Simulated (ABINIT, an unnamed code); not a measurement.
# AlGaP2 (zincblende [001] superlattice) (P-4m2): G0W0 on several meshes in ABINIT

Wanted: mesh dependence and cost of G0W0 for AlGaP2 (zincblende [001] superlattice) (P-4m2).

Main program and level: ABINIT 10.8.3; LDA and many-body steps on it, plane waves.

Most raw output is cut from this account.

The structure was built from a prototype and need not be the compound's stable phase.

## Step 1: Set-up

It takes space group P-4m2 (No. 115, tetragonal). Conventional cell: a = 3.832 Å, b = 3.832 Å, c = 5.405 Å, α = 90.00°, β = 90.00°, γ = 90.00°. Nearest to Ga lie 4 P at 2.34 Å. Nearest to P lie 2 Ga at 2.34 Å and 2 Al at 2.35 Å. Al has 4 P at 2.35 Å nearest. It derives from GaP. Farther neighbours are not listed.

Coordinates:

```cif
data_structure
_symmetry_space_group_name_H-M 'P 1'
_symmetry_Int_Tables_number 1
_cell_length_a 3.8318
_cell_length_b 3.8318
_cell_length_c 5.4048
_cell_angle_alpha 90.000
_cell_angle_beta 90.000
_cell_angle_gamma 90.000
_cell_volume 79.36
loop_
_atom_site_label
_atom_site_type_symbol
_atom_site_fract_x
_atom_site_fract_y
_atom_site_fract_z
_atom_site_occupancy
Ga1 Ga 0.00000 0.00000 0.12500 1
P2 P 0.50000 0.00000 0.37424 1
Al3 Al 0.50000 0.50000 0.62500 1
P4 P 0.00000 0.50000 0.87574 1
```

The structure was relaxed with LDA. The structure type comes from a generator and need not be one that this composition takes. The runs that relaxed it are not among those shown.

## Step 2: Empty states on the mesh, 4×4×4 mesh, 317 bands

This step: ABINIT 10.8.3; DFT, LDA, plane waves, norm-conserving pseudopotentials.

The sums over transitions need many empty states on a uniform mesh; this step solves for them.

run.abi

```
acell 3*1.0 Angstrom
rprim 
  3.831797478269 -0.000000000000 -0.000000000000
  -0.000000000000 3.831797478269 0.000000000000
  -0.000000000000 0.000000000000 5.404841216857
ntypat 3
znucl 31 15 13
natom 4
typat 1 2 3 2
xred 
  -0.000000000000 -0.000000000000 0.125000000000
  0.500000000000 -0.000000000000 0.374237784154
  0.500000000000 0.500000000000 0.625000000000
  -0.000000000000 0.500000000000 0.875739439871
pp_dirpath "pseudos"
pseudos "Ga.upf, P.upf, Al.upf"
ecut 45
ngkpt 4 4 4
nshiftk 1
shiftk 0 0 0
kptopt 1
chksymbreak 0
iscf -2
irdden 1
istwfk *1
nband 317
nbdbuf 28
tolwfr 1e-09
nstep 60
prtvol 0
indata_prefix "in"
outdata_prefix "out"
tmpdata_prefix "tmp"
```

Started as:

```console
OMP_NUM_THREADS=1 mpirun -n 4 abinit run.abi > log
```

It took 18 min on 4 MPI ranks of Arm Neoverse V1, shared host; peak memory 1.4 GiB; 73 min of CPU time.

This step gave:

```yaml
gap: 1.439 eV
k_of_the_valence_top: 0, 0, 0
k_of_the_conduction_bottom: 0.5, 0.5, 0
least_direct_gap: 1.495 eV
k_points_computed: 27
lowest_point_of_the_top_converged_band_above_the_valence_top: 119.0694 eV
```

On this mesh the gap is 1.439 eV.

The density comes from a self-consistent run that is not shown.

## Step 3: Screening, 4×4×4 mesh, 128 bands, screening to 176.9 eV

The RPA dielectric matrix is built and inverted for each q.

This step: RPA screening on LDA, plane waves, norm-conserving pseudopotentials.

Edit run.abi of step 2 so:

```diff
@@ -22,10 +22,11 @@
 chksymbreak 0
-iscf -2
-irdden 1
 istwfk *1
-nband 317
-nbdbuf 28
-tolwfr 1e-09
-nstep 60
-prtvol 0
+occopt 1
+irdwfk 1
+optdriver 3
+nband 128
+ecuteps 6.5
+inclvkb 2
+awtr 1
+symchi 1
 indata_prefix "in"
```

The job ended after 13 min (4 MPI ranks; peak memory 4.4 GiB; 53 min of CPU time).

Numbers from this step:

```
ε∞ with local fields, on this mesh, along the program's q direction : 11.06
the same without local fields                                       : 12.39
plasma frequency                                                    : 24.31 eV
plane waves in the screening matrix                                 : 403
```

Local fields lower ε∞ by 11 %. On a Γ-centred mesh this coarse the value itself is usually too large, while a short band sum pulls it down.

## Step 4: 4×4×4

The self-energy is evaluated for the states that the input lists, and the levels follow from it, in one-shot runs by the linearised quasiparticle equation.

This step: G0W0 on LDA, plane waves, norm-conserving pseudopotentials.

Edit run.abi of step 3 so:

```diff
@@ -25,8 +25,17 @@
 irdwfk 1
-optdriver 3
+optdriver 4
 nband 128
+gwcalctyp 0
+ecutsigx 45
+symsigma 1
+nkptgw 2
+kptgw 
+  0.0000000000 0.0000000000 0.0000000000
+  0.5000000000 0.5000000000 0.0000000000
+bdgw 
+  16 19
+  15 19
 ecuteps 6.5
-inclvkb 2
-awtr 1
-symchi 1
+irdscr 1
+ppmodel 1
 indata_prefix "in"
```

Wall time 70 s (4 MPI ranks); peak memory 4.2 GiB.

This step gave:

| Item | Value |
| --- | --- |
| G0W0 gap on the points computed | 2.269 eV |
| starting gap on the mesh | 1.439 eV |
| k of the valence top | 0, 0, 0 |
| k of the conduction bottom | 0.5, 0.5, 0 |
| Z at the valence top | 0.774 |
| Z at the conduction bottom | 0.801 |
| least direct G0W0 gap on the computed points | 2.316 eV |

The gap on the mesh goes from 1.44 eV to 2.27 eV, a correction of +0.83 eV.

## Step 5: Empty states on the mesh, 2×2×2 mesh, 140 bands

This step: DFT, LDA, plane waves, norm-conserving pseudopotentials.

Edit run.abi of step 4 so:

```diff
@@ -17,3 +17,3 @@
 ecut 45
-ngkpt 4 4 4
+ngkpt 2 2 2
 nshiftk 1
@@ -22,20 +22,10 @@
 chksymbreak 0
+iscf -2
+irdden 1
 istwfk *1
-occopt 1
-irdwfk 1
-optdriver 4
-nband 128
-gwcalctyp 0
-ecutsigx 45
-symsigma 1
-nkptgw 2
-kptgw 
-  0.0000000000 0.0000000000 0.0000000000
-  0.5000000000 0.5000000000 0.0000000000
-bdgw 
-  16 19
-  15 19
-ecuteps 6.5
-irdscr 1
-ppmodel 1
+nband 140
+nbdbuf 12
+tolwfr 1e-09
+nstep 60
+prtvol 0
 indata_prefix "in"
```

The job ended after 91 s (4 MPI ranks; peak memory 0.47 GiB; 6 min of CPU time).

This step gave:

```yaml
gap: 1.439 eV
k_of_the_valence_top: 0, 0, 0
k_of_the_conduction_bottom: 0.5, 0.5, 0
least_direct_gap: 1.495 eV
k_points_computed: 8
lowest_point_of_the_top_converged_band_above_the_valence_top: 62.1244 eV
```

On this mesh the gap is 1.439 eV.

## Step 6: Screening, 2×2×2 mesh, 128 bands, screening to 176.9 eV

This step: RPA screening on LDA, plane waves, norm-conserving pseudopotentials.

Edit run.abi of step 5 so:

```diff
@@ -22,10 +22,11 @@
 chksymbreak 0
-iscf -2
-irdden 1
 istwfk *1
-nband 140
-nbdbuf 12
-tolwfr 1e-09
-nstep 60
-prtvol 0
+occopt 1
+irdwfk 1
+optdriver 3
+nband 128
+ecuteps 6.5
+inclvkb 2
+awtr 1
+symchi 1
 indata_prefix "in"
```

Elapsed: 59 s, on 4 MPI ranks; peak memory 1.6 GiB; 3.9 min of CPU time.

This step gave:

```
ε∞ with local fields, on this mesh, along the program's q direction : 21.96
the same without local fields                                       : 24.48
plasma frequency                                                    : 24.31 eV
plane waves in the screening matrix                                 : 403
```

## Step 7: 2×2×2

This step: G0W0 on LDA, plane waves, norm-conserving pseudopotentials.

Edit run.abi of step 6 so:

```diff
@@ -25,8 +25,17 @@
 irdwfk 1
-optdriver 3
+optdriver 4
 nband 128
+gwcalctyp 0
+ecutsigx 45
+symsigma 1
+nkptgw 2
+kptgw 
+  0.0000000000 0.0000000000 0.0000000000
+  0.5000000000 0.5000000000 0.0000000000
+bdgw 
+  16 19
+  15 19
 ecuteps 6.5
-inclvkb 2
-awtr 1
-symchi 1
+irdscr 1
+ppmodel 1
 indata_prefix "in"
```

It took 23 s on 4 MPI ranks; peak memory 1.5 GiB.

This step gave:

```yaml
g0w0_gap_on_the_points_computed: 2.182 eV
starting_gap_on_the_mesh: 1.439 eV
k_of_the_valence_top: 0, 0, 0
k_of_the_conduction_bottom: 0.5, 0.5, 0
z_at_the_valence_top: 0.779
z_at_the_conduction_bottom: 0.808
least_direct_g0w0_gap_on_the_computed_points: 2.275 eV
```

Against G0W0 in ABINIT (4×4×4 mesh, 128 bands, screening to 176.9 eV, Godby-Needs plasmon pole), the gap moves by −0.087 eV.

## Step 8: Side by side

Times are wall times on 4 MPI ranks of Arm Neoverse V1, shared host, good to a factor of about two. A run's time includes the screening step that it read.

| run | mesh | bands | screening cutoff (eV) | DFT gap (eV) | gap on the mesh (eV) | direct (eV) | ε∞ used | time |
| --- | --- | --- | --- | --- | --- | --- | --- | --- |
| 4×4×4 | 4×4×4 | 128 | 176.9 | 1.439 | 2.269 | 2.316 | 11.06 | 14 min |
| 2×2×2 | 2×2×2 | 128 | 176.9 | 1.439 | 2.182 | 2.275 | 21.96 | 82 s |

## Step 9: Summary of results

| Property | Result |
| --- | --- |
| 4×4×4 | 2.269 eV |
| 2×2×2 | 2.182 eV |
| known limits | not at the basis limit; no spin-orbit coupling; coarse k mesh |

What this shows: 2×2×2: −0.087 eV against 4×4×4. Bands and cutoff are finite, so the gap is not at the basis limit. The miss can reach some tenths of an eV and take either sign; the mesh is an error of its own. In the G0W0 runs levels were corrected at 2 k points alone, so a gap called «on the mesh» is the least over those, and an edge elsewhere would be missed. The 4×4×4 mesh is coarse for this cell, which bears on the long-range parts of exchange and screening. The many-body steps are scalar-relativistic: spin-orbit coupling is not in them.

[Paths, hosts, dates, memory and timing lines, banners, echoed tables and standing remarks are left out of the program output.]

[Logs are printed without paths, hosts, clocks, repeated set-up lines and the standing remarks that a program may print on its own settings, such as how far it seeks lower states.]

[Runs of the session that timed out or met a known fault of the program may be left out.]

[Hosts, paths, dates, database ids (printed as entryN), source tags and the programs' standing remarks are cut or masked in the printed files.]

[G0W0 gaps are taken among the corrected bands and points alone; a level outside them can change the order at an edge.]

[Where the unnamed code stands beside ABINIT at settings called matched, ABINIT's density can come from a denser mesh and the files from another edition; pairs whose starting gaps differed by over 0.03 eV were left out, so agreement reads better than it is.]
